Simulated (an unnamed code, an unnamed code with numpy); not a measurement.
# Carriers in GaN, part 2 of 2

Wanted: the gap, valleys, effective masses and constant-relaxation-time transport of GaN.

unnamed code; DFT r2SCAN, scalar-relativistic, plane waves, PAW; PAW set soft_1.

So far, gap on the ground-state mesh (eV): step 2 (a first look on a coarse mesh) 2.16; step 3 (relaxing cell and atoms, k-mesh 10×10×10, smearing width 0.02 eV) 2.17. The relaxed cell has a = 4.498 Å (conventional setting).

## (5) Bands over the whole zone

A mesh of 18×18×18 points at fixed density shows where the extrema lie and feeds the interpolation.

The input, input.yaml:

```yaml
crystal:
  lattice:
    - [0.0, 2.2490927426, 2.2490927426]
    - [2.2490927426, 0.0, 2.2490927426]
    - [2.2490927426, 2.2490927426, 0.0]
  atoms:
    - { symbol: Ga, position: [0.0, 0.0, 0.0] }
    - { symbol: "N", position: [0.25, 0.25, 0.25] }
kpoints:
  mp_grid: { grid: [10, 10, 10] }
  band_path:
    path:
      - [[0.0, 0.0, 0.0], [-0.5, -0.5, 0.0], [-0.375, -0.375, 0.25]]
      - [[-0.375, 0.0, 0.375], [0.0, 0.0, 0.0], [0.0, 0.0, 0.5], [-0.5, -0.25, 0.25], [-0.5, -0.5, 0.0]]
    npoints: 8
hamiltonian:
  xc: r2scan
  pseudopotentials: { kind: paw, paw: { folder: soft_1 } }
scf:
  occupations: { method: gaussian, width: 0.01 }
  n_extra_bands: 8
output:
  eigenvalues: true
  boltztrap: { nscf_kmesh: [18, 18, 18] }
checkpoint:
  read: start.run
  write: ck
  compress: false
  write_wavefunctions: false
  write_every: 100000
```

Run with:

```bash
dft run input.yaml --threads 8 --pin off --max-ram 16384MiB --backend cpu --events-out ev --progress --plain --runs-dir out
```

Numbers of over 12 decimals in the logs are rounded to 6 here.

The log of the run:

```text
[...]
Crystal: 2 atoms, lattice volume = 22.754 Å³
Basis set: ecut = 500 eV, 561 PW (Γ), exchange–correlation on 96×96×96 points (64 copies of the dense FFT grid, shifted against one another)
Bands: 17, of which v1, the nominal top of the filled ones, is band 9 counted from 1 (8 counted from 0)
Symmetry: 24 space group operations
[...]
k-points: 47 of 1000 (time reversal used)
[...]
SCF iter   1: F=—  HF=-4176.376029 eV  |F-HF|=—  |Δ(HF+E_count)|=         —  Δρ=3.35e-8  dr2=2.11e-13  dr2_τ=6.61e-14  ethr=8.38e-9  ⟨swp⟩=3.0  Hψ=6407  notcnv=0
eigensolver tolerance schedule: the retry pair's looser diagonalisation over-reported the residual by 7129572.36 of it (diagonalisation noise at an unbounded share of the residual, at the tolerance the schedule requests for it); recorded, not acted on — ethr = c·dr2/N_el stays at c = 1.0e-1
[...]
SCF iter   2: F=-4176.376029 eV  HF=-4176.376029 eV  |F-HF|=9.09e-13  |Δ(HF+E_count)|=  1.47e-10  Δρ=2.73e-8  dr2=1.33e-13  dr2_τ=6.96e-14  ethr=1.00e-12  ⟨swp⟩=2.7  Hψ=1752  notcnv=0
SCF 1 converged in 2 iterations: F = -4176.376029 eV  dr2 = 1.33e-13
[...]
NSCF: frozen V_eff on 50 k-points
[...]
SCF converged after 2 iterations
Free energy (F): -4176.376029 eV
[...]
Internal energy: -4176.376029 eV  (E = F + TS)
E sigma→0 (E₀):  -4176.376029 eV
Fermi energy:    10.534068 eV
[...]
--- Band table (eV; the first three rows and the last of 47) ---
  k-point 0: bands = [... 5 lower, -4.0846, 9.4498, 9.4498, 9.4498, 11.6182, 20.5165, 20.5165, 20.5165, ... 4 higher]
  k-point 1: bands = [... 5 lower, -4.0858, 8.3585, 9.3397, 9.3397, 12.4680, 20.0147, 20.6879, 20.6879, ... 4 higher]
  k-point 2: bands = [... 5 lower, -4.0845, 6.4863, 9.0682, 9.0682, 13.6097, 19.2279, 20.9518, 20.9518, ... 4 higher]
  k-point 46: bands = [... 5 lower, -2.2999, 3.6154, 5.7384, 5.8045, 15.7824, 18.4367, 20.9407, 21.4502, ... 4 higher]
```

Elapsed: 2 s, on 8 threads of Intel Xeon at 2.70GHz, shared host; peak memory 0.41 GiB.

The electronic bands at the labelled points (eV, zero at the Fermi level of the run; v1 is the highest filled band, c1 the lowest empty one):

| point | v3 | v2 | v1 | c1 |
| --- | --- | --- | --- | --- |
| Γ | -1.08 | -1.08 | -1.08 | 1.08 |
| halfway | -4.58 | -2.62 | -2.62 | 4.00 |
| X | -7.32 | -3.89 | -3.89 | 2.69 |
| halfway | -7.22 | -4.53 | -3.74 | 3.29 |
| U | -7.04 | -5.46 | -3.34 | 4.40 |
| jump to K | -7.04 | -5.46 | -3.34 | 4.40 |
| halfway | -5.38 | -3.26 | -1.64 | 4.71 |
| Γ | -1.08 | -1.08 | -1.08 | 1.08 |
| halfway | -5.03 | -1.62 | -1.62 | 3.51 |
| L | -8.27 | -2.09 | -2.09 | 4.14 |
| halfway | -7.62 | -4.16 | -2.91 | 6.20 |
| W | -6.86 | -4.90 | -4.81 | 5.66 |
| halfway | -7.12 | -4.38 | -4.37 | 3.95 |
| X | -7.32 | -3.89 | -3.89 | 2.69 |

The electronic bands as a text plot (rows in eV):

```
    5.9 |                   ++++                      +++++
    5.3 |                  +                         +     ++
    4.7 |                 +     +                   +
    4.1 |     ++++       +                   +++++++         +
    3.5 |    +    +    ++        ++         +                 +
    2.9 |  ++      ++++            ++      +                   ++
    2.3 |                                ++
    1.7 | +                          +  +
    1.1 |+                            ++
    0.5 |
   -0.1 |
   -0.7 |
   -1.3 |****                    ************
   -1.9 |    *                ***  ***       *******
   -2.5 |  ** **            **   **      **       ****
   -3.1 |       **        **    *  **                 **
   -3.7 |    *    ********                 *         *  *      **
   -4.3 |     **      **      ** **                   *  *   **
   -5.0 |               *   **              *          ******
   -5.6 |       **       ***    *
   -6.2 |         *           **             **
   -6.8 |                 ****                          *****
   -7.4 |          *******                     *      **     ****
   -8.0 |                                       ******
         Γ           X  U|K            Γ         L        W     X
```

The path shows a direct gap of 2.17 eV (valence top at Γ, conduction bottom at Γ).

## (6) Curvature at the band edges

Central differences along 13 directions give the curvature at each extremum. Two step lengths are used, which the caption names.

input.yaml, the sections that differ from step 5:

```yaml
kpoints:
  mp_grid: { grid: [10, 10, 10] }
output:
  eigenvalues: true
  eigenstates:
    kpoints:
      - [0.0, 0.0, 0.0]
      - [0.0, 0.002863634, 0.002863634]
      - [0.002863634, 0.0, 0.002863634]
      - [0.002863634, 0.002863634, 0.0]
      - [0.002024895, 0.002024895, 0.00404979]
      - [-0.002024895, 0.002024895, 0.0]
      - [0.002024895, 0.00404979, 0.002024895]
      - [-0.002024895, 0.0, 0.002024895]
      [... 98 more points cut here ...]
# crystal, hamiltonian, scf, checkpoint: as in step 5
```

The log of the run:

```text
[...]
Crystal: 2 atoms, lattice volume = 22.754 Å³
Basis set: ecut = 500 eV, 561 PW (Γ), exchange–correlation on 96×96×96 points (64 copies of the dense FFT grid, shifted against one another)
Bands: 17, of which v1, the nominal top of the filled ones, is band 9 counted from 1 (8 counted from 0)
Symmetry: 24 space group operations
[...]
k-points: 47 of 1000 (time reversal used)
[...]
SCF iter   2: F=-4176.376029 eV  HF=-4176.376029 eV  |F-HF|=9.09e-13  |Δ(HF+E_count)|=  1.47e-10  Δρ=2.73e-8  dr2=1.33e-13  dr2_τ=6.96e-14  ethr=1.00e-12  ⟨swp⟩=2.7  Hψ=1752  notcnv=0
SCF 1 converged in 2 iterations: F = -4176.376029 eV  dr2 = 1.33e-13
[...]
SCF converged after 2 iterations
Free energy (F): -4176.376029 eV
[...]
Internal energy: -4176.376029 eV  (E = F + TS)
E sigma→0 (E₀):  -4176.376029 eV
Fermi energy:    10.534068 eV
[...]
--- Band table (eV; the first three rows and the last of 47) ---
  k-point 0: bands = [... 5 lower, -4.0846, 9.4498, 9.4498, 9.4498, 11.6182, 20.5165, 20.5165, 20.5165, ... 4 higher]
  k-point 1: bands = [... 5 lower, -4.0858, 8.3585, 9.3397, 9.3397, 12.4680, 20.0147, 20.6879, 20.6879, ... 4 higher]
  k-point 2: bands = [... 5 lower, -4.0845, 6.4863, 9.0682, 9.0682, 13.6097, 19.2279, 20.9518, 20.9518, ... 4 higher]
  k-point 46: bands = [... 5 lower, -2.2999, 3.6154, 5.7384, 5.8045, 15.7824, 18.4367, 20.9407, 21.4502, ... 4 higher]
```

Run time: 1.6 s. Hardware: 8 threads; peak memory 0.4 GiB; 8.3 s of CPU time.

This step gave:

| Property | Result |
| --- | --- |
| gap | 2.168 eV |
| least direct gap at the extrema | 2.168 eV |

Principal masses from central differences at 0.008 and 0.03 1/Å; none where several bands meet, where no mass tensor could be fitted or where the gap at the point is too small for a parabola. Band extrema:

| band | point | k1 | k2 | k3 | valleys in the zone | degeneracy | E - E_VBM (eV) | direct gap there (eV) | m1 (m_e) | m2 (m_e) | m3 (m_e) | DOS mass of one valley (m_e) | conductivity mass (m_e) | non-parabolicity (1/eV) |
| --- | --- | --- | --- | --- | --- | --- | --- | --- | --- | --- | --- | --- | --- | --- |
| conduction | Γ | 0 | 0 | 0 | 1 | 1 | 2.168 | 2.168 | 0.171 | 0.171 | 0.171 | 0.171 | 0.171 | - |
| valence | Γ | 0 | 0 | 0 | 1 | 3 | 0 | 2.168 | - | - | - | - | - | - |

Cartesian directions of the cell. Directional masses, by row:

| band | point | branch from the edge | offset from the edge (eV) | m along 100 (m_e) | m along 010 (m_e) | m along 001 (m_e) | m along 110 (m_e) | m along 101 (m_e) | m along 011 (m_e) | m along 111 (m_e) |
| --- | --- | --- | --- | --- | --- | --- | --- | --- | --- | --- |
| conduction | Γ | 1 | 0 | 0.171 | 0.171 | 0.171 | 0.171 | 0.171 | 0.171 | 0.171 |
| valence | Γ | 1 | 0 | 0.859 | 0.859 | 0.859 | 5.13 | 5.13 | 5.13 | 1.93 |
| valence | Γ | 2 | 0 | 0.859 | 0.859 | 0.859 | 0.858 | 0.858 | 0.858 | 1.93 |
| valence | Γ | 3 | 0 | 0.178 | 0.178 | 0.178 | 0.151 | 0.151 | 0.151 | 0.144 |

The band alignment (eV, zero at the valence-band maximum):

|  | energy (eV) |
| --- | --- |
| conduction Γ | 2.17 |
| valence Γ | 0.00 |
| valence Γ | 0.00 |
| valence Γ | 0.00 |

The refined gap is 2.168 eV, within a few meV of the value on the ground-state mesh. The valence top is threefold here, which spin–orbit coupling would split.

## (7) Transport from the interpolated bands

Boltzmann transport with one relaxation time: doping only moves the chemical potential, and τ drops out of the Seebeck and Hall coefficients.

This step: DFT r2SCAN, scalar-relativistic, plane waves, PAW; PAW set soft_1 (unnamed code with numpy post-processing).

Numbers from this step:

```yaml
hole_density_of_states_mass_at_300_k: 2.68 m_e, all valleys
electron_density_of_states_mass_at_300_k: 0.181 m_e, all valleys; rough where light
gap_used: 2.168 eV
```

Rigid bands, constant relaxation time; rows that the mesh does not resolve are left out; x, y and z agree. Transport, by row:

| T (K) | doping (cm^-3, + holes) | mu - E_VBM (eV) | S x (uV/K) | sigma/tau x (1/(Ω m s)) | kappa_e/tau x (W/(m K s)) | S² sigma/tau x (W/(m K² s)) | R_H, B along z (cm³/C) | Lorenz number (1e-8 V²/K²) | conductivity mass (m_e) | minority/majority carriers | mean S with tau ~ 1/DOS (uV/K) |
| --- | --- | --- | --- | --- | --- | --- | --- | --- | --- | --- | --- |
| 300 | -1.00e21 | 3.406 | -10.8 | 6.57e19 | 4.80e14 | 7.63e9 | -0.00617 | 2.44 | 0.429 | 6.50e-59 | -1.8 |
| 300 | -3.00e20 | 2.859 | -14.5 | 2.76e19 | 1.99e14 | 5.81e9 | -0.0206 | 2.4 | 0.306 | 3.50e-49 | -1 |
| 300 | -1.00e20 | 2.548 | -29 | 1.16e19 | 8.47e13 | 9.77e9 | -0.0627 | 2.43 | 0.243 | 1.70e-43 | -7.1 |
| 300 | 1.00e17 | 0.181 | 841.5 | 3.03e15 | 1.66e10 | 2.15e9 | 68.6 | 1.83 | 0.929 | 7.90e-33 | 785.5 |
| 300 | 1.00e18 | 0.1214 | 643.1 | 3.03e16 | 1.66e11 | 1.25e10 | 6.86 | 1.83 | 0.929 | 7.90e-35 | 587.2 |
| 300 | 3.00e18 | 0.0929 | 548.5 | 9.10e16 | 4.98e11 | 2.74e10 | 2.28 | 1.83 | 0.929 | 8.70e-36 | 492.9 |
| 300 | 1.00e19 | 0.0612 | 445.2 | 3.04e17 | 1.66e12 | 6.02e10 | 0.683 | 1.82 | 0.927 | 7.70e-37 | 390.5 |
| 300 | 3.00e19 | 0.0314 | 351.5 | 9.16e17 | 5.00e12 | 1.13e11 | 0.226 | 1.82 | 0.923 | 8.10e-38 | 299.5 |
| 300 | 1.00e20 | -0.0046 | 250.9 | 3.10e18 | 1.69e13 | 1.95e11 | 0.0659 | 1.82 | 0.91 | 6.10e-39 | 206.9 |
| 300 | 3.00e20 | -0.0459 | 162.6 | 9.48e18 | 5.29e13 | 2.51e11 | 0.0209 | 1.86 | 0.891 | 4.10e-40 | 132.6 |
| 300 | 1.00e21 | -0.1207 | 80 | 3.13e19 | 2.02e14 | 2.01e11 | 0.00592 | 2.15 | 0.899 | 6.80e-42 | 58 |
| 600 | -3.00e20 | 2.853 | -31.3 | 2.73e19 | 3.94e14 | 2.67e10 | -0.0208 | 2.4 | 0.31 | 1.20e-24 | -7.3 |
| 600 | -1.00e20 | 2.54 | -54.7 | 1.15e19 | 1.59e14 | 3.43e10 | -0.0627 | 2.3 | 0.246 | 1.60e-21 | -20 |
| 600 | -3.00e19 | 2.337 | -106.4 | 3.98e18 | 5.03e13 | 4.51e10 | -0.209 | 2.1 | 0.212 | 2.70e-19 | -54.1 |
| 600 | -3.00e18 | 2.145 | -271.9 | 4.30e17 | 4.81e12 | 3.18e10 | -2.09 | 1.86 | 0.196 | 1.10e-16 | -214.1 |
| 600 | -1.00e18 | 2.082 | -363.5 | 1.44e17 | 1.59e12 | 1.91e10 | -6.27 | 1.83 | 0.195 | 1.10e-15 | -305.9 |
| 600 | -1.00e17 | 1.96 | -560.6 | 1.45e16 | 1.58e11 | 4.55e9 | -62.7 | 1.82 | 0.195 | 1.20e-13 | -503 |
| 600 | 1.00e17 | 0.4203 | 921.1 | 3.09e15 | 3.22e10 | 2.62e9 | 61.6 | 1.74 | 0.911 | 1.20e-13 | 879.5 |
| 600 | 1.00e18 | 0.3012 | 722.7 | 3.09e16 | 3.22e11 | 1.62e10 | 6.16 | 1.74 | 0.911 | 1.20e-15 | 681.1 |
| 600 | 3.00e18 | 0.2443 | 628 | 9.28e16 | 9.67e11 | 3.66e10 | 2.05 | 1.74 | 0.911 | 1.30e-16 | 586.5 |
| 600 | 1.00e19 | 0.1817 | 524.4 | 3.09e17 | 3.23e12 | 8.51e10 | 0.616 | 1.74 | 0.911 | 1.20e-17 | 483.1 |
| 600 | 3.00e19 | 0.1239 | 429.9 | 9.28e17 | 9.71e12 | 1.72e11 | 0.205 | 1.74 | 0.91 | 1.30e-18 | 389.1 |
| 600 | 1.00e20 | 0.0582 | 327.1 | 3.10e18 | 3.27e13 | 3.31e11 | 0.061 | 1.76 | 0.91 | 1.10e-19 | 287.7 |
| 600 | 3.00e20 | -0.0083 | 235.1 | 9.29e18 | 1.01e14 | 5.14e11 | 0.02 | 1.81 | 0.91 | 9.80e-21 | 198.7 |
| 600 | 1.00e21 | -0.104 | 142 | 3.06e19 | 3.63e14 | 6.16e11 | 0.0058 | 1.98 | 0.922 | 4.60e-22 | 109.5 |
| 900 | -3.00e20 | 2.844 | -46.8 | 2.70e19 | 5.73e14 | 5.93e10 | -0.0209 | 2.36 | 0.313 | 2.50e-16 | -12.5 |
| 900 | -1.00e20 | 2.526 | -81.1 | 1.12e19 | 2.22e14 | 7.36e10 | -0.0631 | 2.2 | 0.251 | 4.60e-14 | -34.9 |
| 900 | -3.00e19 | 2.313 | -147 | 3.83e18 | 6.87e13 | 8.26e10 | -0.21 | 2 | 0.221 | 2.40e-12 | -87.3 |
| 900 | -1.00e19 | 2.185 | -227 | 1.34e18 | 2.26e13 | 6.89e10 | -0.631 | 1.88 | 0.211 | 3.70e-11 | -163.1 |
| 900 | -3.00e18 | 2.076 | -325 | 4.08e17 | 6.73e12 | 4.31e10 | -2.1 | 1.83 | 0.207 | 5.10e-10 | -260.4 |
| 900 | -1.00e18 | 1.986 | -418 | 1.37e17 | 2.24e12 | 2.39e10 | -6.31 | 1.82 | 0.206 | 4.80e-9 | -353.3 |
| 900 | -1.00e17 | 1.805 | -615.7 | 1.37e16 | 2.23e11 | 5.19e9 | -63.1 | 1.81 | 0.206 | 5.00e-7 | -550.9 |
| 900 | 1.00e17 | 0.6797 | 970.1 | 3.04e15 | 4.86e10 | 2.86e9 | 58.7 | 1.77 | 0.927 | 5.00e-7 | 927.7 |
| 900 | 1.00e18 | 0.5011 | 771.7 | 3.04e16 | 4.85e11 | 1.81e10 | 5.87 | 1.77 | 0.927 | 5.00e-9 | 729.8 |
| 900 | 3.00e18 | 0.4158 | 677 | 9.12e16 | 1.46e12 | 4.18e10 | 1.96 | 1.77 | 0.927 | 5.50e-10 | 635.1 |
| 900 | 1.00e19 | 0.3221 | 573.3 | 3.04e17 | 4.86e12 | 1.00e11 | 0.587 | 1.77 | 0.927 | 5.00e-11 | 531.5 |
| 900 | 3.00e19 | 0.2361 | 478.8 | 9.12e17 | 1.46e13 | 2.09e11 | 0.196 | 1.78 | 0.927 | 5.50e-12 | 437.1 |
| 900 | 1.00e20 | 0.1399 | 375.7 | 3.04e18 | 4.89e13 | 4.29e11 | 0.0585 | 1.79 | 0.928 | 4.70e-13 | 334.5 |
| 900 | 3.00e20 | 0.0466 | 282.9 | 9.09e18 | 1.49e14 | 7.28e11 | 0.0193 | 1.82 | 0.93 | 4.70e-14 | 242.7 |
| 900 | 1.00e21 | -0.0746 | 186.2 | 2.99e19 | 5.19e14 | 1.04e12 | 0.00565 | 1.92 | 0.941 | 3.00e-15 | 148.2 |

Mean of the diagonal. The Seebeck coefficient by p-type doping:

| p-type doping (cm^-3) | 300 K (μV/K) | 600 K (μV/K) | 900 K (μV/K) |
| --- | --- | --- | --- |
| 1.0e17 | 842 | 921 | 970 |
| 1.0e18 | 643 | 723 | 772 |
| 3.0e18 | 548 | 628 | 677 |
| 1.0e19 | 445 | 524 | 573 |
| 3.0e19 | 352 | 430 | 479 |
| 1.0e20 | 251 | 327 | 376 |
| 3.0e20 | 163 | 235 | 283 |
| 1.0e21 | 80 | 142 | 186 |

The density of states has structure finer than the step of the table below, so its rows give means over 0.1 eV, whole bins alone (the curve runs from -1.5 to 3.66 eV). Peaks (eV: height): -1.42: 1.44, -1.02: 1.52.

Density of states against energy, zero at the valence-band maximum; means over each step:

| energy (eV) | density of states (states/eV/cell) |
| --- | --- |
| -1.4 | 1.33 |
| -1.3 | 1.33 |
| -1.2 | 1.34 |
| -1.1 | 1.36 |
| -1.0 | 1.29 |
| -0.9 | 1.01 |
| -0.8 | 0.864 |
| -0.7 | 0.766 |
| -0.6 | 0.674 |
| -0.5 | 0.592 |
| -0.4 | 0.516 |
| -0.3 | 0.436 |
| -0.2 | 0.346 |
| -0.1 | 0.247 |
| 0.0 | 0.0535 |
| 0.1 | 0 |
| 0.2 | 0 |
| 0.3 | 0 |
| 0.4 | 0 |
| 0.5 | 0 |
| 0.6 | 0 |
| 0.7 | 0 |
| 0.8 | 0 |
| 0.9 | 0 |
| 1.0 | 0 |
| 1.1 | 0 |
| 1.2 | 0 |
| 1.3 | 0 |
| 1.4 | 0 |
| 1.5 | 0 |
| 1.6 | 0 |
| 1.7 | 0 |
| 1.8 | 0 |
| 1.9 | 0 |
| 2.0 | 0 |
| 2.1 | 0 |
| 2.2 | 0.00180 |
| 2.3 | 0.00480 |
| 2.4 | 0.00675 |
| 2.5 | 0.00950 |
| 2.6 | 0.0117 |
| 2.7 | 0.0144 |
| 2.8 | 0.0180 |
| 2.9 | 0.0208 |
| 3.0 | 0.0237 |
| 3.1 | 0.0276 |
| 3.2 | 0.0315 |
| 3.3 | 0.0360 |
| 3.4 | 0.0399 |
| 3.5 | 0.0452 |
| 3.6 | 0.0508 |

Settings: bands on 18×18×18 points, 1247 star functions (5 a point), sums on 108×108×108; no shift of the gap.

The thermal density-of-states mass of electrons, 0.18 mₑ, agrees with 0.17 mₑ from the curvature and the valley count.

## (8) What came out

```
gap                                                      : 2.168 eV, direct
valence-band maximum                                     : Γ
conduction-band minimum                                  : Γ
electron masses (mₑ)                                     : 0.171, 0.171, 0.171
hole masses along [100], from the top branch down (mₑ)   : 0.859, 0.859, 0.178
hole masses along [111], from the top branch down (mₑ)   : 1.93, 1.93, 0.144
Seebeck coefficient at 300 K, p-type 1e19 cm⁻³ (x, y, z) : 445, 445, 445 µV/K
```

GaN has a direct gap of 2.17 eV at this level, from Γ to Γ, with conductivity masses of 0.17 mₑ (from the curvature) for electrons and 0.93 mₑ (thermal average) for holes. The conduction valley is nearly isotropic. The valence top is 3-fold degenerate, so holes have several branches whose masses depend on direction. Spin–orbit coupling, left out here, would split a branch off, which lowers the hole density of states and the p-type Seebeck coefficient. At 1e20 cm⁻³ and 300 K the power factor over τ is larger for holes, by a factor of 20; equal relaxation times are assumed, which favours heavy bands. In a two-band k·p picture mₑ/m* = 1 + E_P/E_g, which gives a Kane energy of 11 eV: the mass scales with the gap, so a level that opens the gap makes the electrons heavier. Between 1e17 and 1e18 cm⁻³ the Seebeck coefficient of holes falls by 198 µV/K, the (k/e) ln 10 = 198 µV/K a decade of a non-degenerate gas. Semilocal functionals usually give gaps that are too small, and light masses that are too light along with them. Spin–orbit coupling is left out, which can shift and split bands of the heavier elements. The PAW files were made for PBE, whichever functional acts on the valence electrons.

[Launcher and loader lines and one remark on files are left out of these logs.]

[Logs are printed without paths, hosts, clocks, repeated set-up lines and the standing remarks that a program may print on its own settings, such as how far it seeks lower states.]

[Hosts, paths, dates, database ids (printed as entryN), source tags and the programs' standing remarks are cut or masked in the printed files.]
